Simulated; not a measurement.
# 4-layer 2H-WSSe (2H stacking) in a perpendicular field

What dipole does a perpendicular field induce in the 4-layer 2H-WSSe (2H stacking)? A positive field points along +c.

Calculated with an electronic-structure code; plane-wave DFT, PBE-D3(BJ), built-in PAW (set soft_1); PAW set soft_1.

## 1. Set-up

The cell holds 12 atoms: 4 Se, 4 W and 4 S. Cell: a = 3.250 Å, b = 3.250 Å, c = 78.169 Å, α = 90.0°, β = 90.0°, γ = 120.0°. Regions: layer 1: 2H-WSSe, 3 atoms (1 Se, 1 W and 1 S); layer 2: 2H-WSSe, 3 atoms (1 Se, 1 W and 1 S); layer 3: 2H-WSSe, 3 atoms (1 Se, 1 W and 1 S); layer 4: 2H-WSSe, 3 atoms (1 Se, 1 W and 1 S). Vacuum lies along c.

## 2. Relaxation

The starting cell is a guess, so the in-plane lattice and the atoms are relaxed first, with the slab cut off from its images along the normal.

input.yaml

```yaml
crystal:
  lattice:
    - [3.25, 0.0, 0.0]
    - [-1.625, 2.8145825623, 0.0]
    - [0.0, 0.0, 78.1692512295]
  atoms:
    - { symbol: Se, position: [0.3333333333, 0.6666666667, 0.3492421837] }
    - { symbol: W, position: [0.0, 0.0, 0.3736855538] }
    - { symbol: S, position: [0.3333333333, 0.6666666667, 0.3953576671] }
    - { symbol: Se, position: [0.0, 0.0, 0.4343755667] }
    - { symbol: W, position: [0.3333333333, 0.6666666667, 0.4588189368] }
    - { symbol: S, position: [0.0, 0.0, 0.4804910502] }
    - { symbol: Se, position: [0.3333333333, 0.6666666667, 0.5195089498] }
    - { symbol: W, position: [0.0, 0.0, 0.5439523199] }
    - { symbol: S, position: [0.3333333333, 0.6666666667, 0.5656244333] }
    - { symbol: Se, position: [0.0, 0.0, 0.6046423329] }
    - { symbol: W, position: [0.3333333333, 0.6666666667, 0.6290857029] }
    - { symbol: S, position: [0.0, 0.0, 0.6507578163] }
  periodic: [true, true, false]
kpoints:
  mp_grid: { grid: [12, 12, 1] }
hamiltonian:
  xc: pbe
  dispersion: d3bj
  pseudopotentials: { kind: paw, paw: { folder: soft_1 } }
scf:
  occupations: { method: fermi_dirac, width: 0.05 }
  convergence: { dr2_threshold: 1.0e-09 }
relax:
  f_tol: 0.004
  max_steps: 90
  cell: {}
output:
  write_potential: true
  write_density: true
  volumetric_format: npy
```

Run with:

```bash
dft run input.yaml --threads 4 --pin off --max-ram 8192MiB --backend cpu --events-out ev --progress --plain --runs-dir out
```

Numbers of over 12 decimals in the logs are rounded to 6 here.

Log:

```text
Warning: relax.cell: scf.convergence.dr2_threshold = 1e-9 eV is looser than the 1.06487329846e-10 eV advised for a relaxation that steers and ends on the stress (1e-10 eV for each atom of the cell: 12, times the square of relax.cell.stress_2d_tol = 0.05 N/m over 33.6 Å (the atoms' height at the walk's start and 5 Å past either face), 1.489e-2 GPa, over a crystal's default 0.05). What an SCF threshold leaves in a stress goes as its square root, and in the free energy as the threshold itself, and one threshold admits the most on a small cell: [figures from the program's tests cut] Set scf.convergence.dr2_threshold to 1.06487329846e-10 eV or tighter. [rest of the remark cut]
Engine: dft, aarch64-unknown-linux-gnu
Pseudopotentials: kind: paw
Pseudopotential: Se, paw, valence charge 16, recommended cutoff 420 eV (normal), soft_1/Se.paw
Pseudopotential: W, paw, valence charge 14, recommended cutoff 420 eV (normal), soft_1/W.paw
Pseudopotential: S, paw, valence charge 6, recommended cutoff 420 eV (normal), soft_1/S.paw
Functional definition: PBE
  parameter kappa = 0.804
  parameter beta = 0.066725
  exchange = pbe_x(kappa = kappa, mu = beta*pi^2/3)
  correlation = pbe_c(beta = beta)
Crystal: 12 atoms, lattice volume = 715.045 Å³
Basis set: ecut = 420 eV, 14241 PW (Γ), exchange–correlation on 48×48×1080 points (8 copies of the dense FFT grid, shifted against one another)
Bands: 87, of which v1, the nominal top of the filled ones, is band 72 counted from 1 (71 counted from 0)
Symmetry: 6 space group operations
Space group: P3m1 (ITA 156), of the structure as read, at distance tolerance 8.9e-5 Å
k-points: 19 of 144 (time reversal used)
Non-local potential: Se, projectors of the file, l = 0: 2, l = 1: 2, l = 2: 3, l = 3: 1
Non-local potential: W, projectors of the file, l = 0: 3, l = 1: 2, l = 2: 2, l = 3: 1
Non-local potential: S, projectors of the file, l = 0: 2, l = 1: 2, l = 2: 1
PAW form: soft (Blöchl's): semilocal exchange-correlation on the pseudo side does not see the compensation charge
PAW one-centre angular grid: Se, 590 points (default); XC on 64 Gauss nodes
PAW one-centre angular grid: W, 590 points (default); XC on 64 Gauss nodes
PAW one-centre angular grid: S, 110 points (default); XC on 64 Gauss nodes
Initial density: superposition of atomic densities (neutral atoms: chi_scale 0, normalization atom)
Initial wavefunctions: pseudopotential atomic-orbital guess
Functional: x = pbe(κ = 0.804, μ = 0.219515), c = pbe(β = 0.066725)
SCF iter   1: F=—  HF=-67040.620676 eV  |F-HF|=—  |Δ(HF+E_count)|=         —  Δρ=2.32e-2  dr2=6.57e0  ethr=3.10e-3  ⟨swp⟩=13.0  Hψ=9805  notcnv=0
preconditioner: auto → Resta (q_TF=auto, 2.089 Å⁻¹)  ε∞=3.2  [insulator: Δε(μ)=0.928 eV  Ē_g=8.005 eV  σ=0.050 eV  W_gap=1.00  n_scr=50 (ndim 8)  ℏωp=11.8 eV  f_vac=0.652  D(μ)=0.00/eV (n_scr^D=0)  ε∞_Penn≈3.2  vacuum switching on, ρ_ref=4.6e-3 e/Å³]
SCF iter   2: F=—  HF=-67046.425590 eV  |F-HF|=—  |Δ(HF+E_count)|=    5.80e0  Δρ=5.00e-2  dr2=4.09e3  ethr=3.10e-3  ⟨swp⟩=4.4  Hψ=3345  notcnv=0  defer=133  recentre
preconditioner: auto → LDOS  [metal: Δε(μ)=0.034 eV  Ē_g=7.667 eV  σ=0.050 eV  W_gap=0.17  n_scr=50 (ndim 8)  ℏωp=11.8 eV  f_vac=0.652  D(μ)=7.43/eV (n_scr^D=34)  β→1.0]
SCF iter   3: F=—  HF=-67040.318925 eV  |F-HF|=—  |Δ(HF+E_count)|=    6.11e0  Δρ=2.11e-2  dr2=5.44e0  ethr=3.10e-3  ⟨swp⟩=3.8  Hψ=3072  notcnv=0  defer=63
SCF iter   4: F=—  HF=-67040.127944 eV  |F-HF|=—  |Δ(HF+E_count)|=   1.91e-1  Δρ=1.95e-2  dr2=4.54e0  ethr=3.10e-3  ⟨swp⟩=1.4  Hψ=1984  notcnv=0  defer=67
SCF iter   5: F=—  HF=-67039.440096 eV  |F-HF|=—  |Δ(HF+E_count)|=   6.88e-1  Δρ=1.21e-2  dr2=2.17e0  ethr=3.10e-3  ⟨swp⟩=2.1  Hψ=2173  notcnv=0  defer=86
SCF iter   6: F=—  HF=-67039.172797 eV  |F-HF|=—  |Δ(HF+E_count)|=   2.67e-1  Δρ=3.15e-3  dr2=3.35e-1  ethr=1.51e-3  ⟨swp⟩=3.7  Hψ=3133  notcnv=0  defer=89
SCF iter   7: F=—  HF=-67039.167245 eV  |F-HF|=—  |Δ(HF+E_count)|=   5.55e-3  Δρ=2.20e-3  dr2=2.67e-1  ethr=2.32e-4  ⟨swp⟩=2.7  Hψ=2788  notcnv=0  defer=111
SCF iter   8: F=—  HF=-67039.168565 eV  |F-HF|=—  |Δ(HF+E_count)|=   1.32e-3  Δρ=1.73e-3  dr2=2.90e-1  ethr=1.85e-4  ⟨swp⟩=3.1  Hψ=2575  notcnv=0  defer=114
SCF iter   9: F=—  HF=-67039.161793 eV  |F-HF|=—  |Δ(HF+E_count)|=   6.77e-3  Δρ=6.49e-4  dr2=1.83e-1  ethr=1.85e-4  ⟨swp⟩=3.2  Hψ=2206  notcnv=0  defer=115
SCF iter  10: F=—  HF=-67039.158057 eV  |F-HF|=—  |Δ(HF+E_count)|=   3.74e-3  Δρ=1.04e-3  dr2=1.33e-1  ethr=1.27e-4  ⟨swp⟩=3.4  Hψ=2427  notcnv=0  defer=111
SCF iter  11: F=—  HF=-67039.149776 eV  |F-HF|=—  |Δ(HF+E_count)|=   8.28e-3  Δρ=8.81e-4  dr2=6.80e-2  ethr=9.23e-5  ⟨swp⟩=3.7  Hψ=2438  notcnv=0  defer=109
SCF iter  12: F=—  HF=-67039.153340 eV  |F-HF|=—  |Δ(HF+E_count)|=   3.56e-3  Δρ=1.09e-3  dr2=9.48e-1  ethr=4.72e-5  ⟨swp⟩=4.3  Hψ=2562  notcnv=0  defer=100  recentre
SCF iter  13: F=—  HF=-67039.150401 eV  |F-HF|=—  |Δ(HF+E_count)|=   2.94e-3  Δρ=2.71e-4  dr2=9.59e-2  ethr=4.72e-5  ⟨swp⟩=3.9  Hψ=2837  notcnv=0  defer=73
SCF iter  14: F=—  HF=-67039.147844 eV  |F-HF|=—  |Δ(HF+E_count)|=   2.56e-3  Δρ=2.35e-4  dr2=6.59e-2  ethr=4.72e-5  ⟨swp⟩=1.3  Hψ=1721  notcnv=0  defer=73
SCF iter  15: F=—  HF=-67039.146595 eV  |F-HF|=—  |Δ(HF+E_count)|=   1.25e-3  Δρ=1.97e-4  dr2=4.36e-2  ethr=4.58e-5  ⟨swp⟩=1.5  Hψ=1717  notcnv=0  defer=73
SCF iter  16: F=—  HF=-67039.145261 eV  |F-HF|=—  |Δ(HF+E_count)|=   1.33e-3  Δρ=7.75e-5  dr2=1.10e-3  ethr=3.03e-5  ⟨swp⟩=2.0  Hψ=1769  notcnv=0  defer=73
SCF iter  17: F=—  HF=-67039.145313 eV  |F-HF|=—  |Δ(HF+E_count)|=   5.29e-5  Δρ=5.34e-5  dr2=6.34e-4  ethr=7.62e-7  ⟨swp⟩=2.4  Hψ=2351  notcnv=0  defer=75
SCF iter  18: F=—  HF=-67039.145351 eV  |F-HF|=—  |Δ(HF+E_count)|=   3.72e-5  Δρ=5.25e-5  dr2=2.74e-3  ethr=4.40e-7  ⟨swp⟩=2.0  Hψ=1886  notcnv=0  defer=75  recentre
SCF iter  19: F=—  HF=-67039.145302 eV  |F-HF|=—  |Δ(HF+E_count)|=   4.89e-5  Δρ=1.93e-5  dr2=6.15e-6  ethr=4.40e-7  ⟨swp⟩=1.3  Hψ=1602  notcnv=0  defer=75
SCF iter  20: F=—  HF=-67039.145166 eV  |F-HF|=—  |Δ(HF+E_count)|=   1.36e-4  Δρ=1.38e-5  dr2=1.68e-5  ethr=4.27e-9  ⟨swp⟩=3.3  Hψ=3213  notcnv=0  defer=79
SCF iter  21: F=—  HF=-67039.145167 eV  |F-HF|=—  |Δ(HF+E_count)|=   1.33e-6  Δρ=1.47e-5  dr2=8.58e-5  ethr=4.27e-9  ⟨swp⟩=2.9  Hψ=2379  notcnv=0  defer=79  recentre
SCF iter  22: F=—  HF=-67039.145165 eV  |F-HF|=—  |Δ(HF+E_count)|=   2.34e-6  Δρ=5.84e-6  dr2=1.92e-6  ethr=4.27e-9  ⟨swp⟩=2.8  Hψ=2363  notcnv=0  defer=79
SCF iter  23: F=—  HF=-67039.145166 eV  |F-HF|=—  |Δ(HF+E_count)|=   6.59e-7  Δρ=5.48e-6  dr2=3.01e-5  ethr=1.33e-9  ⟨swp⟩=2.9  Hψ=2452  notcnv=0  defer=78  recentre
[...]
relax step   9: F+E_penalty+E_count = -67041.31294710 eV  Δ(F+E_penalty+E_count) = -2.099e-4 eV  max|allowed force component| = 4.018e-3 eV/Å  Δτ_max = 0.0100 Å  P = +0.009 N/m  Ω = 700.408 Å³  energy of the carried Pulay correction = +1.013e-3 eV  fix = [c, alpha, beta]  reactions: c +0.000 N/m  (11 SCF iters, accepted)
relax step  10: F+E_penalty+E_count = -67041.31304371 eV  Δ(F+E_penalty+E_count) = -9.660e-5 eV  max|allowed force component| = 6.109e-3 eV/Å  Δτ_max = 0.0229 Å  P = -0.007 N/m  Ω = 700.528 Å³  energy of the carried Pulay correction = +1.004e-3 eV  fix = [c, alpha, beta]  reactions: c -0.000 N/m  (14 SCF iters, accepted)
relax step  11: F+E_penalty+E_count = -67041.31305352 eV  Δ(F+E_penalty+E_count) = -9.809e-6 eV  max|allowed force component| = 2.391e-3 eV/Å  Δτ_max = 0.0063 Å  P = -0.010 N/m  Ω = 700.557 Å³  energy of the carried Pulay correction = +1.002e-3 eV  fix = [c, alpha, beta]  reactions: c +0.000 N/m  (11 SCF iters, accepted)
Initial wavefunctions: pseudopotential atomic-orbital guess (no wavefunctions were taken with the density)
iter 1 solved again at ethr=7.06e-7 eV; its pass at ethr=3.10e-3 eV (dr2=1.02e-3 eV) is discarded
SCF iter   1: F=—  HF=-67041.311853 eV  |F-HF|=—  |Δ(HF+E_count)|=         —  Δρ=1.96e-5  dr2=5.12e-7  ethr=7.06e-7  ⟨swp⟩=6.1  Hψ=17133  notcnv=0
eigensolver tolerance schedule: the retry pair's looser diagonalisation over-reported the residual by 1982.50 of it (diagonalisation noise at 0.82 of the residual, at the tolerance the schedule requests for it); recorded, not acted on — ethr = c·dr2/N_el stays at c = 1.0e-1
preconditioner: auto → LDOS  [metal: Δε(μ)=0.117 eV  Ē_g=8.468 eV  σ=0.050 eV  W_gap=0.45  n_scr=52 (ndim 8)  ℏωp=11.9 eV  f_vac=0.675  D(μ)=0.35/eV (n_scr^D=6)  β→1.0]
SCF iter   2: F=—  HF=-67041.311848 eV  |F-HF|=—  |Δ(HF+E_count)|=   5.33e-6  Δρ=6.69e-6  dr2=1.47e-6  ethr=3.56e-10  ⟨swp⟩=6.1  Hψ=5965  notcnv=0
SCF iter   3: F=—  HF=-67041.311848 eV  |F-HF|=—  |Δ(HF+E_count)|=   2.48e-7  Δρ=1.05e-5  dr2=4.06e-6  ethr=3.56e-10  ⟨swp⟩=4.2  Hψ=3975  notcnv=0  recentre
SCF iter   4: F=—  HF=-67041.311848 eV  |F-HF|=—  |Δ(HF+E_count)|=   4.72e-7  Δρ=3.20e-6  dr2=4.76e-7  ethr=3.56e-10  ⟨swp⟩=3.8  Hψ=3343  notcnv=0
SCF iter   5: F=—  HF=-67041.311848 eV  |F-HF|=—  |Δ(HF+E_count)|=   3.84e-8  Δρ=1.45e-6  dr2=1.27e-7  ethr=3.31e-10  ⟨swp⟩=2.3  Hψ=2024  notcnv=0
SCF iter   6: F=—  HF=-67041.311848 eV  |F-HF|=—  |Δ(HF+E_count)|=   6.42e-9  Δρ=5.34e-7  dr2=5.09e-9  ethr=8.79e-11  ⟨swp⟩=2.7  Hψ=2122  notcnv=0
SCF iter   7: F=-67041.311848 eV  HF=-67041.311848 eV  |F-HF|=7.57e-10  |Δ(HF+E_count)|=  3.35e-10  Δρ=2.49e-7  dr2=4.43e-10  ethr=1.00e-12  ⟨swp⟩=14.7  Hψ=15427  notcnv=0
SCF 12 converged in 7 iterations: F = -67041.311848 eV  dr2 = 4.43e-10
relax step  12: F+E_penalty+E_count = -67041.31184774 eV  Δ(F+E_penalty+E_count) = +1.206e-3 eV  max|allowed force component| = 2.548e-3 eV/Å  Δτ_max = 0.0000 Å  P = +0.007 N/m  Ω = 700.557 Å³  fix = [c, alpha, beta]  reactions: c +0.000 N/m  stress off target by 6.72e-3 N/m on what of the cell is left free  SCF on the basis re-selected at this cell (its energy is not comparable with the rows above)  (7 SCF iters)
basis re-selected at this cell: Δ(F+E_penalty+E_count) = +1.206e-3 eV, ΔP = +0.017 N/m vs the last step (what re-selecting the basis moved, of the pressure what is left beyond the Pulay correction that the steps carried, after the strain that the cell walked since its last selection, with what the two solves' SCF thresholds leave and, on support functions, any second-order correction that the steps lacked; it is no m [...]
WARN: The output density's exchange-correlation potential varies sharply where the density is thin. Do not read a vacuum level from v_tot or v_xc, or from such a field of the output density. On a cell that repeats whose density bears no net charge and no dipole along the vacuum's axis use v_es (v_loc + v_h of the components); under efield.dipole_correction with no amplitude use v_es + v_field, which holds any externa [...]
SCF converged after 7 iterations
Free energy (F): -67041.311848 eV
Harris-Foulkes:  -67041.311848 eV  (|F-HF|=7.57e-10)
Internal energy: -67041.308348 eV  (E = F + TS)
E sigma→0 (E₀):  -67041.310098 eV
Entropy (-TS):   -0.003500 eV (-0.292 meV/atom)
Fermi energy:    -4.515461 eV
--- Per-component energies (eV) ---
  E_band       = -4571.485855
  E_kinetic    = 2559.890287
  E_local      = -2395458.677776  (includes V_loc(G=0)·N_el)
  E_nonlocal   = -1380.328642
  E_hartree    = 1196384.080334
  E_xc         = -1770.528577
  E_vxc        = -1623.125495  (∫ρ·V_xc dr)
  E_paw        = -45264.140908  (= ΣΔE_a)
  E_vpaw       = -1437.399959  (= ΣTr[D̂ρ^β])
  E_aug_tail   = -0.000859  (compensation charges beyond the density's cutoff)
  E_ewald      = 1177893.454855
  E_disp       = -5.057061  (pairwise vdW)
  E_smearing   = -0.003500  (= −TS)
  E_closure    = -0.000000  (closes the sum)
  Σ components = -67041.311848   (vs F -67041.311848, Δ=0.00e0)
--- Forces (eV/Å), atoms counted from 1 ---
  atom   1  Se     0.00000000    -0.00000000    -0.00133244
  atom   2  W     -0.00000000     0.00000000    -0.00038534
  atom   3  S      0.00000000     0.00000000     0.00254738
  atom   4  Se    -0.00000000     0.00000000    -0.00104413
  atom   5  W      0.00000000    -0.00000000    -0.00074218
  atom   6  S      0.00000000     0.00000000     0.00132924
  atom   7  Se     0.00000000    -0.00000000     0.00004872
  atom   8  W      0.00000000     0.00000000    -0.00107331
  atom   9  S     -0.00000000    -0.00000000    -0.00058321
  atom  10  Se    -0.00000000     0.00000000    -0.00023141
  atom  11  W      0.00000000    -0.00000000    -0.00051358
  atom  12  S      0.00000000     0.00000000     0.00197835
  max |Σ_I F_I| component: 1.92e-6 eV/Å
--- 2D stress c σ (N/m, compression-positive) ---
        0.006715      -0.000000       0.000000
        0.000000       0.006715       0.000000
        0.000000       0.000000       0.000000
  P = ½ c Tr σ = 0.0067 N/m
--- Band table (eV; the first three rows and the last of 19) ---
  k-point 0: bands = [... 68 lower, -5.8753, -5.4024, -5.0283, -4.5268, -3.1773, -3.1773, -2.9089, -2.9089, ... 11 higher]
  k-point 1: bands = [... 68 lower, -5.8706, -5.4583, -5.1190, -4.6734, -3.3351, -3.2335, -3.1399, -2.8795, ... 11 higher]
  k-point 2: bands = [... 68 lower, -6.1321, -5.8450, -5.4571, -5.0482, -3.9110, -3.4203, -3.3783, -3.0734, ... 11 higher]
  k-point 18: bands = [... 68 lower, -6.1456, -5.6732, -5.2114, -4.6745, -4.2995, -3.8206, -3.3605, -3.2937, ... 11 higher]
  the weakly bound empty levels are not read free of the cell's end (no_gap_told)
--- Relaxed structure (11 steps of the walk, 9 accepted, 1 SCFs on fresh bases) ---
  F+E_penalty+E_count = -67041.31184774 eV   max|allowed force component| = 2.548e-3 eV/Å   (the final SCF, on the basis selected at the relaxed cell)
  cell:  # Å, volume = 700.5574 Å³
    - [3.216908, 0, 0.0]
    - [-1.608454, 2.785924, 0.0]
    - [0.0, 0.0, 78.1692512295]
  atoms:
    - { symbol: Se, position: [0.333333, 0.666667, 0.359597] }
    - { symbol: W, position: [0.0, -2.7755575615628914e-17, 0.381600] }
    - { symbol: S, position: [0.333333, 0.666667, 0.401324] }
    - { symbol: Se, position: [0, -2.7755575615628914e-17, 0.439410] }
    - { symbol: W, position: [0.333333, 0.666667, 0.461387] }
    - { symbol: S, position: [0.0, -2.7755575615628914e-17, 0.481097] }
    - { symbol: Se, position: [0.333333, 0.666667, 0.519131] }
    - { symbol: W, position: [0.0, -2.7755575615628914e-17, 0.541107] }
    - { symbol: S, position: [0.333333, 0.666667, 0.560813] }
    - { symbol: Se, position: [0.0, -2.7755575615628914e-17, 0.598793] }
    - { symbol: W, position: [0.333333, 0.666667, 0.620771] }
    - { symbol: S, position: [0, -2.7755575615628914e-17, 0.640513] }
```

Run time: 9.2 min. Hardware: 4 threads of Arm Neoverse V2, shared host; peak memory 2.1 GiB.

Step by step:

```tsv
step	energy less that of the first step (eV)	largest force component (eV/Å)	volume (Å³)
1	0.0000	2.6854	715.04
2	-2.0023	0.9881	699.68
3	-2.1033	0.1310	700.11
4	-2.1398	0.1018	698.18
5	-2.1602	0.0788	702.23
6	-2.1539	0.1360	703.13
7	-2.1676	0.0261	700.44
8	-2.1672	0.0734	700.45
9	-2.1678	0.0040	700.41
10	-2.1679	0.0061	700.53
11	-2.1679	0.0024	700.56
12*	-2.1667	0.0025	700.56
```

Relaxation steps marked * repeat the geometry before them on a plane-wave basis chosen anew for their cell, so energy and pressure can jump there. Relaxation steps 6, 8 were tried and not accepted.

The run keeps the 6 symmetry operations that it works with, so distortions that break them were not tested.

```tsv
cell as run	before	after	change
a (Å)	3.250	3.217	-1.0 %
b (Å)	3.250	3.217	-1.0 %
```

The atoms that moved most (Å, along periodic axes as changes of fractional coordinates times the final cell, across vacuum about the mean position):

```tsv
atom	dx	dy	dz	length
Se1	0.000	0.000	0.809	0.809
S12	0.000	0.000	-0.801	0.801
W11	0.000	0.000	-0.650	0.650
W2	0.000	0.000	0.619	0.619
S3	0.000	0.000	0.466	0.466
Se10	0.000	0.000	-0.457	0.457
Se4	0.000	0.000	0.394	0.394
S9	0.000	0.000	-0.376	0.376
```

Numbers from this step:

```yaml
energy_at_zero_smearing: -67041.3101 eV
```

The lattice constant a goes from 3.250 to 3.217 Å.

[end of part 1 of 2]

[Logs are printed without paths, hosts, clocks, repeated set-up lines and the standing remarks that a program may print on its own settings, such as how far it seeks lower states.]

[Hosts, paths, dates, database ids (printed as entryN), source tags and the programs' standing remarks are cut or masked in the printed files.]

[Maps of the electrostatic potential energy from the program leave out the sawtooth potential of an applied field or a dipole correction, so their vacuum need not be flat; planar profiles and work functions include it.]
